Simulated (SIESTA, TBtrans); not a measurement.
# Green-function transport: 13 atomic layers of ZnSe(001), Se-terminated, between Ag(100) leads (relaxed at zero bias, lead layers held), part 3 of 3

Which level of theory is enough for the transmission of 13 atomic layers of ZnSe(001), Se-terminated, between Ag(100) leads (relaxed at zero bias, lead layers held)? The current runs along the third cell vector; the first and last atoms are layers of the leads.

SIESTA 5.4.2 and TBtrans 5.4.2; PBE, numerical atomic orbitals (DZP), PseudoDojo norm-conserving files converted to PSML; other levels are named step by step (the session's first sound run).

So far, transmission at the Fermi level: step 5 (transmission at zero bias, case PBE, DZP, periodic) 0.00105. Also open channels of the lead: step 5 1.84.

## Step 6: Self-consistent junction, 0 V, case basis SZP

This step: PBE, numerical atomic orbitals (SZP), PseudoDojo norm-conserving files converted to PSML; periodic run of the junction (SIESTA 5.4.2).

Changed here: basis SZP. A smaller basis is cheaper as a rule and a larger one more complete; the conductance shows what that is worth. The electrode was run again at this level first.

Contents of DEV.fdf:

```
SystemLabel DEV
NumberOfAtoms 39
NumberOfSpecies 3
%block ChemicalSpeciesLabel
  1 47 Ag
  2 34 Se
  3 30 Zn
%endblock ChemicalSpeciesLabel
LatticeConstant 1.0 Ang
%block LatticeVectors
  4.150000 0.000000 0.000000
  0.000000 4.150000 0.000000
  0.000000 0.000000 45.319849
%endblock LatticeVectors
AtomicCoordinatesFormat Ang
%block AtomicCoordinatesAndAtomicSpecies
  0.000000 0.000000 1.037500 1
  2.075000 2.075000 1.037500 1
  2.075000 0.000000 3.112500 1
  0.000000 2.075000 3.112500 1
  0.000000 0.000000 5.187500 1
  2.075000 2.075000 5.187500 1
  2.075000 0.000000 7.262500 1
  0.000000 2.075000 7.262500 1
  -0.000000 -0.000000 9.313822 1
  2.075000 2.075000 9.316378 1
  2.075000 -0.000000 11.303772 1
  -0.000000 2.075000 11.428231 1
  0.000000 -0.000000 13.242322 2
  2.075000 -0.000000 14.652298 3
  2.075000 2.075000 16.018508 2
  0.000000 2.075000 17.407740 3
  0.000000 0.000000 18.809927 2
  2.075000 -0.000000 20.216734 3
  2.075000 2.075000 21.621403 2
  -0.000000 2.075000 23.028159 3
  -0.000000 0.000000 24.433626 2
  2.075000 0.000000 25.835554 3
  2.075000 2.075000 27.227217 2
  0.000000 2.075000 28.593075 3
  0.000000 -0.000000 29.995928 2
  2.075000 0.000000 31.817236 1
  0.000000 2.075000 31.941806 1
  -0.000000 -0.000000 33.933671 1
  2.075000 2.075000 33.931805 1
  2.075000 0.000000 35.990396 1
  0.000000 2.075000 35.992494 1
  0.000000 0.000000 38.057349 1
  2.075000 2.075000 38.057349 1
  2.075000 0.000000 40.132349 1
  0.000000 2.075000 40.132349 1
  0.000000 0.000000 42.207349 1
  2.075000 2.075000 42.207349 1
  2.075000 0.000000 44.282349 1
  0.000000 2.075000 44.282349 1
%endblock AtomicCoordinatesAndAtomicSpecies
XC.Functional GGA
XC.Authors PBE
PAO.BasisSize SZP
PAO.EnergyShift 0.01 Ry
PAO.SplitNorm 0.15
Mesh.Cutoff 300 Ry
ElectronicTemperature 300 K
Spin non-polarized
MaxSCFIterations 200
SCF.MustConverge true
SCF.DM.Tolerance 0.0001
SCF.H.Tolerance 0.001 eV
SCF.Mixer.Method Pulay
SCF.Mixer.Weight 0.05
SCF.Mixer.History 10
WriteMullikenPop 1
%block kgrid.MonkhorstPack
  6 0 0 0.0
  0 6 0 0.0
  0 0 2 0.0
%endblock kgrid.MonkhorstPack
%block TS.Elecs
  Left
  Right
%endblock TS.Elecs
%block TS.Elec.Left
  HS ELEC.TSHS
  DM-init bulk
  chemical-potential Left
  semi-inf-direction -A3
  electrode-position 1
  bulk true
  Eta 0.0001 eV
  Out-of-core true
  tbt.Out-of-core false
%endblock TS.Elec.Left
%block TS.Elec.Right
  HS ELEC.TSHS
  DM-init bulk
  chemical-potential Right
  semi-inf-direction +A3
  electrode-position end -1
  bulk true
  Eta 0.0001 eV
  Out-of-core true
  tbt.Out-of-core false
%endblock TS.Elec.Right
%block TS.ChemPots
  Left
  Right
%endblock TS.ChemPots
%block TS.ChemPot.Left
  mu V/2
  contour.eq
    begin
      C-Left
      T-Left
    end
%endblock TS.ChemPot.Left
%block TS.Contour.C-Left
  part circle
  from -150.0 eV + V/2 to -10 kT + V/2
  points 40
  method g-legendre
%endblock TS.Contour.C-Left
%block TS.Contour.T-Left
  part tail
  from prev to inf
  points 10
  method g-fermi
%endblock TS.Contour.T-Left
%block TS.ChemPot.Right
  mu -V/2
  contour.eq
    begin
      C-Right
      T-Right
    end
%endblock TS.ChemPot.Right
%block TS.Contour.C-Right
  part circle
  from -150.0 eV - V/2 to -10 kT - V/2
  points 40
  method g-legendre
%endblock TS.Contour.C-Right
%block TS.Contour.T-Right
  part tail
  from prev to inf
  points 10
  method g-fermi
%endblock TS.Contour.T-Right
TS.Elecs.Neglect.Principal true
TS.Contours.Eq.Pole 2.5 eV
%block TS.Contours.nEq
  neq
%endblock TS.Contours.nEq
%block TS.Contour.nEq.neq
  part line
  from -|V|/2 - 5 kT to |V|/2 + 5 kT
  delta 0.02 eV
  method mid-rule
%endblock TS.Contour.nEq.neq
Diag.ParallelOverK true
SaveElectrostaticPotential true
DM.UseSaveDM true
SolutionMethod diagon
TS.HS.Save true
```

The run is started by

```sh
> OMP_NUM_THREADS=1 mpirun -n 4 siesta DEV.fdf > szp.scf0.out
```

What it wrote:

```text
[...]
initatomlists: Number of atoms, orbitals, and projectors:     39   514   702
siesta: k-grid: Number of k-points = 46
Attempting to read DM from file... Failed...
InitMesh: MESH = 48 x 48 x 480 = 1105920
[...]
iscf     Eharris(eV)        E_KS(eV)     FreeEng(eV)     dDmax    Ef(eV) dHmax(eV)
[...]
scf:   25  -166840.543457  -166840.543457  -166840.561298  0.000058 -2.166260  0.001093
   scf:   26  -166840.543455  -166840.543456  -166840.561298  0.000053 -2.166343  0.001080
   scf:   27  -166840.543456  -166840.543456  -166840.561298  0.000010 -2.166402  0.001021
   scf:   28  -166840.543455  -166840.543456  -166840.561298  0.000007 -2.166489  0.000522
[...]
SCF Convergence by DM+H criterion
max |DM_out - DM_in|         :     0.0000068233
max |H_out - H_in|      (eV) :     0.0005224102
SCF cycle converged after 28 iterations
siesta:         Total = -166840.543456
siesta:         Fermi =      -2.166489
Job completed
```

The job ended after 5.1 min (4 MPI ranks of Intel Xeon Platinum 8259CL at 2.50GHz (Skylake/Cascade Lake), shared host; peak memory 1.3 GiB).

Numbers from this step:

| Quantity | Value |
| --- | --- |
| free energy | -166840.5613 eV |
| Fermi energy | -2.166 eV |
| orbitals | 514 |
| lead step | -0.01451 eV |

Counted from each run's Fermi level, the end layer's on-site energies lie 0.015 eV from those of the bulk electrode, a small step on average.

## Step 7: Transmission at zero bias, case basis SZP

This step: PBE, numerical atomic orbitals (SZP), PseudoDojo norm-conserving files converted to PSML; Hamiltonian of the periodic cell between leads' self-energies (TBtrans 5.4.2).

Contents of TBT.fdf:

```
TS.Voltage 0 eV
TBT.HS DEV.TSHS
%block TBT.k
  12 0 0 0.0
  0 12 0 0.0
  0 0 1 0.0
%endblock TBT.k
%block TBT.Contour.line
  from -1.02 eV to 1.02 eV
  delta 0.04 eV
  method mid-rule
%endblock TBT.Contour.line
TBT.T.Bulk true
TBT.DOS.Gf true
TBT.T.Eig 0
TBT.Elecs.Eta 0.0001 eV
%include DEV.fdf
```

The run is started by

```sh
> OMP_NUM_THREADS=1 mpirun -n 4 tbtrans TBT.fdf > szp.tbt0.out
```

What it wrote:

```text
[set-up: chosen lines alone; mixer, timer, moment and ruler lines and repeats of a warning are left out throughout]
                           *  WELCOME TO TBtrans  *
reinit: Reading from file TBT.fdf
reinit: System Label: DEV
tbt: Number of transport k-points = 74
tbt: Electronic temperature (reference)             =  300.0000 K
tbt: No applied bias
tbt:           >> Electrodes <<
tbt: >> Left
tbt:   Chemical shift                               =    0.000000 eV
tbt:   Electronic temperature                       =  300.000000 K
[...]
tbt:   Electronic temperature                       =  300.000000 K
tbt:   Electrode self-energy imaginary Eta          =  0.1000E-03 eV
ts:              >> TBtrans contour <<
 Left principal cell is perfect!
 Right principal cell is perfect!
Region (23): [A]-device
  [ 9 -- 31 ]
  [ 1 -- 8 ]
  [ 9 -- 14 ]
  [ 32 -- 39 ]
  [ 25 -- 31 ]
Region (5): [TRI] device region
tbt: [memory] sum of electrode and sparse: 7.624 MB
tbt: Estimated file size of DEV.TBT.nc: 7.452 MB
[...]
Currents (ensure entire Fermi function window):
Left -> Right, V [V] / I [A]:  0.00000     V /  0.00000     A
Left -> Right, V [V] / P [W]:  0.00000     V /  0.00000     W
```

It took 3.1 min on 4 MPI ranks; peak memory 0.22 GiB.

This step gave:

| Quantity | Value |
| --- | --- |
| transmission at the Fermi level | 6.11e-5 |
| conductance | 6.14e-5 G₀ |
| conductance per area | 2.76e10 S/m² |
| thermopower | 7.092 μV/K |

One spin. Transmission against energy, zero at the Fermi level:

```tsv
energy (eV)	transmission
-1.000	0.00239
-0.960	0.00461
-0.920	0.0214
-0.880	0.0151
-0.840	0.00136
-0.800	6.1e-4
-0.720	4.7e-4
-0.680	5.2e-4
-0.640	2.9e-4
-0.560	2.0e-4
-0.520	1.7e-4
-0.440	1.3e-4
-0.400	1.2e-4
-0.360	1.1e-4
-0.280	9.2e-5
-0.240	8.5e-5
-0.200	7.9e-5
-0.120	7.0e-5
-0.080	6.7e-5
-0.040	6.4e-5
0.000	6.1e-5
0.040	5.9e-5
0.080	5.7e-5
0.120	5.6e-5
0.200	5.4e-5
0.240	5.3e-5
0.280	5.3e-5
0.360	5.3e-5
0.400	5.4e-5
0.440	5.5e-5
0.520	5.7e-5
0.560	5.8e-5
0.640	6.3e-5
0.680	6.5e-5
0.720	6.9e-5
0.800	7.7e-5
0.840	8.1e-5
0.880	8.7e-5
0.960	9.9e-5
1.000	1.1e-4
```

The conductance is 6.1e-5 G0, 0.058 times that of the case PBE, DZP, periodic. The thermopower is positive, since T(E) falls through the Fermi level. Per area that is a resistance of 36.2 Ω µm².

## Step 8: The ladder of levels

This step: transmission of one junction over levels of basis, functional and code, with cost (SIESTA post-processed).

The levels are set side by side. They share one geometry, unless a row names other leads, so they differ by the settings that each row names.

Times from shared hosts. Ladder, by row:

```tsv
level	program	T at E_F, sum over listed spins	conductance (G0)	r.m.s. of T(E) from the first row	core-minutes, all zero-bias steps
PBE, DZP, periodic	TBtrans	0.001054	0.001065	0	88.18
basis SZP	TBtrans	6.11e-5	6.14e-5	0.009567	34.41
```

1e-10 stands for smaller values and for energies where a level's lead has no channel. The transmission by energy, zero at the Fermi level:

```tsv
energy (eV)	PBE, DZP, periodic	basis SZP
-1.000	0.00555	0.00239
-0.920	0.0275	0.0214
-0.800	0.00255	6.1e-4
-0.720	0.00174	4.7e-4
-0.600	0.00131	2.3e-4
-0.520	0.00111	1.7e-4
-0.440	9.9e-4	1.3e-4
-0.320	9.1e-4	9.9e-5
-0.240	8.9e-4	8.5e-5
-0.160	9.1e-4	7.4e-5
-0.040	0.00100	6.4e-5
0.000	0.00105	6.1e-5
0.040	0.00112	5.9e-5
0.160	0.00143	5.5e-5
0.240	0.00178	5.3e-5
0.320	0.00232	5.3e-5
0.440	0.00375	5.5e-5
0.520	0.00537	5.7e-5
0.600	0.00756	6.0e-5
0.720	0.0111	6.9e-5
0.800	0.0146	7.7e-5
0.920	0.0276	9.3e-5
1.000	0.0332	1.1e-4
```

## Step 9: What came out

```
conductance, PBE, DZP, periodic                                                      : 0.00106 G₀
conductance, basis SZP                                                               : 6.1e-5 G₀
largest force component left on a free atom in the relaxation shown, at its settings : 0.0971 eV/Å
```

The conductance is 0.00106 G0 by PBE, DZP, periodic and spans 6.1e-5 (basis SZP) to 0.00106 G0 (PBE, DZP, periodic) over the 2 levels of the ladder counted here; side tests aren't counted. So the choice decides the result. In the case PBE, DZP, periodic the junction passes 0.058 % of what the lead's channels allow, which is tunnelling. Among rungs that give a conductance the cost spans 34 to 88 core-minutes on shared hosts, where costs within about 30 % count as alike and the number of cycles enters too; no other level comes within 10 % of the conductance by PBE, DZP, periodic. The transverse mesh and the energy step were not refined, so the conductance is not shown to be converged. The barrier is strained to the lead's lattice, with one termination and registry; semilocal functionals give it too small a gap. Of the session's 8 records, 1 is not shown: repeated electrode runs and relaxations, cycles of the same form as earlier ones, some side tests of settings, or summaries that rest on unsound runs.

[Logs are printed without paths, hosts, clocks, repeated set-up lines and the standing remarks that a program may print on its own settings, such as how far it seeks lower states.]

[Hosts, paths, dates, database ids (printed as entryN), source tags and the programs' standing remarks are cut or masked in the printed files.]

[The hand estimate by Mott's formula is printed only where it lies within 25 % of the full integral.]
